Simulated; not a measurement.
# Transmission past a defect: zigzag graphene nanoribbon (N = 4, H edges), divacancy of C and C, part 5 of 5

Wanted: the relaxed defect and the transmission past it, beside the channels of the perfect wire.

DFT PBE, plane waves, PAW; relaxation of a wire's period (the session's first sound run).

So far, conductance of the lead as this run defines it (G₀): step 3 (bands of the perfect wire) 1.00.

### 5. Transmission (continued)

Level of this step: DFT PBE, plane waves, PAW; transmission of a junction in a wire.

ELF of down spins in the ca plane at fractional y = 0.500, with atoms of H and C within 0.2 Å of it. It is the smooth field of the valence electrons, not physical close to the nuclei.

Values in units of 1e-1, 13 rows by 16 columns, each cell a mean:
```
0.0 0.0 0.0 0.0 0.0 0.0 0.0 0.0 0.0 0.0 0.0 0.0 0.0 0.0 0.0 0.0
3.6 3.4 0.0 0.1 0.4 0.0 0.0 3.0 4.4 0.2 3.6 1.2 1.7 3.2 0.2 3.9
9.2 7.3 0.2 4.3 8.3 1.5 0.2 6.5 9.7 2.0 9.6 4.9 6.1 9.1 2.0 9.8
6.2 6.4 4.9 6.7 8.5 1.4 1.3 6.8 5.8 4.9 5.8 5.8 6.1 5.9 4.8 5.6
4.1 5.3 5.7 4.9 5.8 2.0 5.9 4.9 3.6 6.1 3.5 5.7 5.3 4.0 6.1 3.3
5.7 6.3 6.0 5.5 5.3 5.4 6.0 6.4 5.6 5.2 5.3 6.1 6.3 5.7 5.3 5.2
5.9 4.7 4.2 6.0 3.1 6.1 4.5 4.8 5.9 2.8 6.1 4.1 4.7 5.9 2.8 6.2
5.6 6.3 6.1 5.1 5.7 5.1 6.0 6.2 5.3 5.6 5.1 6.1 6.3 5.6 5.5 5.0
4.8 5.8 5.9 4.6 5.8 4.9 6.0 6.0 4.8 5.8 4.4 5.9 5.8 4.8 5.9 4.2
6.5 6.1 5.4 6.7 4.0 6.7 5.6 5.9 6.6 4.1 6.5 5.6 6.1 6.5 4.3 6.5
9.0 6.2 4.0 9.7 1.9 8.9 5.0 5.7 8.6 1.6 9.7 4.7 6.0 9.0 1.9 9.7
2.3 1.3 0.5 2.6 0.1 1.6 0.6 0.8 1.7 0.1 2.9 0.7 1.2 2.3 0.1 2.8
0.0 0.0 0.0 0.0 0.0 0.0 0.0 0.0 0.0 0.0 0.0 0.0 0.0 0.0 0.0 0.0
```
Columns run along c (16.0 Å, from fractional 0.20 to 0.92 of the cell), rows up along a (16.2 Å). Atoms in or near the plane, at fractional coordinates: H at (0.22, 0.21), C at (0.22, 0.28), C at (0.22, 0.46), C at (0.22, 0.54), C at (0.22, 0.72), H at (0.22, 0.79), C at (0.28, 0.32), C at (0.28, 0.41), C at (0.28, 0.59), C at (0.28, 0.68), H at (0.34, 0.22), C at (0.33, 0.28), C at (0.33, 0.46), C at (0.33, 0.55) and more.

By hand: the program gives 5.5376 × 10^11 S/m² over the cell's cross-section of 113.68 Å² = 1.137 × 10^-18 m², so one cell conducts 6.295 × 10^-7 S. Divided by G0 = 2e²/h = 7.748 × 10^-5 S this is 0.00812 G0, a resistance of 1589 kΩ.

The conductance is 0.00812 G₀, with 0 spin-up and 0 spin-down channels open in the lead; the transmission at the nearest energy alone would give 0 G₀, so T(E) varies within the thermal window. The lead that this run cuts from its own cell is not the perfect wire: it conducts 0.0566 G₀ against 1.00 G₀ and steps by 136 meV, through another magnetic order, a shifted level or moved atoms, so the run fails as a measure of the defect. The lead's Hamiltonian steps by 135.5 meV, which the program calls too much for a lead. The largest term of the program's error estimate is over 1000 %, from the steps of its leads' Hamiltonians or their offsets.

### 6. A repeat with changed settings

This step: DFT PBE, plane waves, PAW; channels and complex bands of a perfect wire; changed: output.transmission.e_range = [-1, 1], output.transmission.de = 0.05.

System of this step: zigzag graphene nanoribbon (N = 4, H edges). The cell holds 10 atoms: 2 H and 8 C. Its edges and angles: a = 16.240 Å, b = 7.000 Å, c = 2.462 Å, α = 90.0°, β = 90.0°, γ = 90.0°. Vacuum lies along a and b. The structure's axis is c.

The atoms of the run on the perfect lead are kept and the input is varied, to see whether the result depends on it.

Input file input.yaml:

```yaml
crystal:
  lattice:
    - [16.24, 0.0, 0.0]
    - [0.0, 7.0, 0.0]
    - [0.0, 0.0, 2.4624353627]
  atoms:
    - { symbol: H, position: [0.214140533, 0.5, 0.0] }
    - { symbol: C, position: [0.281389665, 0.5, 0.0], spin: 0.13 }
    - { symbol: C, position: [0.455769486, 0.5, 0.0] }
    - { symbol: C, position: [0.544230514, 0.5, 0.0] }
    - { symbol: C, position: [0.718610335, 0.5, 0.0], spin: 0.13 }
    - { symbol: H, position: [0.785859467, 0.5, 0.0] }
    - { symbol: C, position: [0.323314841, 0.5, 0.5] }
    - { symbol: C, position: [0.412337905, 0.5, 0.5] }
    - { symbol: C, position: [0.587662095, 0.5, 0.5] }
    - { symbol: C, position: [0.676685159, 0.5, 0.5] }
magnetization:
  spin_polarized: true
kpoints:
  mp_grid: { grid: [1, 1, 33] }
scf:
  occupations: { method: fermi_dirac, width: 0.05 }
hamiltonian:
  xc: pbe
output:
  transmission:
    e_range: [-1, 1]
    de: 0.05
    kmesh: [1, 1]
    reduced_basis: true
    leads: [[0, 0]]
basis:
  ecutwfc: "350 eV"
```

On the command line:

```sh
dft run input.yaml --threads 8 --pin off --max-ram 16384MiB --backend cpu --events-out ev --progress --plain --runs-dir out
```

Numbers of over 12 decimals in the logs are rounded to 6 here.

What it wrote:

```text
[...]
Crystal: 10 atoms, lattice volume = 279.930 Å³
Basis set: ecut = 350 eV, 4159 PW (Γ)
Bands: 28, of which v1, the nominal top of the filled ones, is band 17 counted from 1 (16 counted from 0)
Symmetry: 8 space group operations
[...]
k-points: 17 of 33
[...]
Starting moments: Σ|m| = 0.26 μB on 2 of 10 sites
[...]
SCF iter   1: F=—  HF=-2044.288829 eV  |F-HF|=—  |Δ(HF+E_count)|=         —  Δρ=3.60e-2 (↑3.51e-2 ↓3.60e-2)  dr2=1.42e1  dr2_m=6.31e-3  M=0.203 μB ∫|m|=0.239 μB  β_m=1.00  ethr=3.10e-3  ⟨swp⟩=7.0  Hψ=5125  notcnv=0  defer=36
[...]
SCF iter  13: F=-2038.633077 eV  HF=-2038.633077 eV  |F-HF|=4.18e-9  |Δ(HF+E_count)|=   1.69e-8  Δρ=5.41e-7 (↑4.97e-7 ↓5.41e-7)  dr2=5.17e-9  dr2_m=6.15e-11  M=0.377 μB ∫|m|=0.548 μB  ethr=1.95e-11  ⟨swp⟩=4.2  Hψ=2925  notcnv=0
SCF 1 converged in 13 iterations: F = -2038.633077 eV  dr2 = 5.17e-9
[...]
transmission: 4 of 8 steps passed
transmission: 8 of 8 steps passed
SCF converged after 13 iterations
Magnetization: 0.3770 μB (17.1885 up, 16.8115 down)
Absolute magnetization: 0.5477 μB (∫|ρ↑−ρ↓|, with the PAW one-centre terms)
[...]
Per-site moments (μB) at R_I (Å): [(-0.00168189, 0.450502), (0.043701, 0.450502), (-0.00418312, 0.585312), (-0.00418312, 0.585312), (0.043701, 0.450502), (-0.00168189, 0.450502), (-0.017239, 0.580362), (0.012257, 0.585312), (0.012257, 0.585312), (-0.017239, 0.580362)]
Free energy (F): -2038.633077 eV
[...]
Internal energy: -2038.628236 eV  (E = F + TS)
E sigma→0 (E₀):  -2038.630656 eV
Entropy (-TS):   -0.004841 eV (-0.484 meV/atom)
Fermi energy:    -1.052713 eV
[...]
--- Band table (eV; the first three rows and the last of 34) ---
  k-point 0 ↑: bands = [... 13 lower, -5.5134, -4.5355, -4.4470, -4.3140, 1.5730, 1.7657, 2.2492, 2.3372, ... 7 higher]
  k-point 1 ↑: bands = [... 13 lower, -5.5845, -4.6012, -4.4652, -4.2936, 1.5704, 1.7858, 2.2706, 2.3576, ... 7 higher]
  k-point 2 ↑: bands = [... 13 lower, -5.7905, -4.7911, -4.5229, -4.2363, 1.5595, 1.8458, 2.3345, 2.4185, ... 7 higher]
  k-point 16 ↓: bands = [... 13 lower, -3.6910, -3.3121, -3.2780, -0.8782, -0.8146, 1.0073, 1.1524, 1.6995, ... 7 higher]
--- Transmission ---
  basis      : 825 plane waves across, 4 finite elements along
  points     : 1, standing for a mesh of 1 x 1
[...]
crystal 0  : H2C8, at the sites [0, 0], period 2.4624 Å: whole cells are its period
[...]
channels       : 1.000000e0 up, 1.000000e0 down
    conductance    : none, the energies end too early or step too widely for 300 K: set another output.transmission.e_range or a lower de, or, where they end at an eighth of basis.ecutwfc, a higher one
```

Run time: 2.5 min. Hardware: 8 threads of Arm Neoverse V2, shared host; peak memory 6.2 GiB.

This step gave:

- energy at zero smearing: -2038.6307 eV
- total moment: 0.3770 μB
- absolute moment: 0.5477 μB
- channels at the energy nearest the Fermi level, spin up: 1
- channels at the energy nearest the Fermi level, spin down: 1

Open channels of the lead against energy, zero at the Fermi level:

| energy (eV) | spin up | spin down |
| --- | --- | --- |
| -1.000 | 1 | 1 |
| -0.950 | 1 | 1 |
| -0.900 | 1 | 1 |
| -0.850 | 1 | 1 |
| -0.800 | 1 | 1 |
| -0.750 | 1 | 1 |
| -0.700 | 1 | 1 |
| -0.600 | 1 | 1 |
| -0.550 | 1 | 1 |
| -0.500 | 1 | 1 |
| -0.450 | 1 | 1 |
| -0.400 | 2 | 1 |
| -0.350 | 3 | 1 |
| -0.300 | 3 | 1 |
| -0.250 | 1 | 1 |
| -0.200 | 1 | 1 |
| -0.150 | 1 | 1 |
| -0.100 | 1 | 1 |
| -0.050 | 1 | 1 |
| 0.000 | 1 | 1 |
| 0.050 | 1 | 1 |
| 0.100 | 1 | 1 |
| 0.150 | 1 | 1 |
| 0.200 | 1 | 4 |
| 0.250 | 1 | 1 |
| 0.300 | 1 | 1 |
| 0.350 | 1 | 1 |
| 0.400 | 1 | 1 |
| 0.450 | 1 | 1 |
| 0.500 | 1 | 1 |
| 0.550 | 1 | 1 |
| 0.600 | 1 | 1 |
| 0.700 | 1 | 1 |
| 0.750 | 1 | 1 |
| 0.800 | 1 | 1 |
| 0.850 | 1 | 1 |
| 0.900 | 1 | 1 |
| 0.950 | 1 | 1 |
| 1.000 | 1 | 1 |

It took 2.5 min against 5.9 min for the run it varies; the program gives no conductance for this window, step and temperature, so that result is lost.

The total moment, absolute moment, channels at the energy nearest the Fermi level, spin up and channels at the energy nearest the Fermi level, spin down stay within 0.2 % plus 0.001 of the run it varies.

### 7. Outcome

| Item | Value |
| --- | --- |
| conductance of the perfect wire | 1.00 G₀ |
| conductance, divacancy of C and C | 0.00812 G₀ (on a lead unlike the perfect wire, no measure of the defect) (one error term of 1150 %, so a rough value at best) |

**Reading.** The lead that this run cuts from its own cell is not the perfect wire: it conducts 0.0566 G₀ against 1.00 G₀ and steps by 136 meV, through another magnetic order, a shifted level or moved atoms, so the run fails as a measure of the defect. A plain interpolation of the computed T(E) gives 0.00757 G₀ for that run; the program's 0.00812 G₀ comes from its own average, which also places band edges between the computed energies. Transport is coherent and elastic here: the atoms are frozen, so scattering by vibrations plays no part. In the perfect wire the moments were started parallel, and no opposed start was run; on zigzag edges the opposed order usually lies lower and opens a gap, so this is probably not the ground state. The free region is short: held atoms still bear up to 4.1 eV/Å after a relaxation. No search over magnetic orders was made; another may lie lower. In 1 run the program finds the step of the lead's Hamiltonian too large, so longer leads may change the transmission. One term of the program's error estimate for a conductance, of a junction or of the perfect wire, exceeds 1000 % in this session. A cutoff under the files' recommended one was taken to save time; its effect on T(E) was not tested here. The second SCF at the leads' temperature was given up in a run, so its level rests on the typed smearing.

[Logs are printed without paths, hosts, clocks, repeated set-up lines and the standing remarks that a program may print on its own settings, such as how far it seeks lower states.]

[Hosts, paths, dates, database ids (printed as entryN), source tags and the programs' standing remarks are cut or masked in the printed files.]
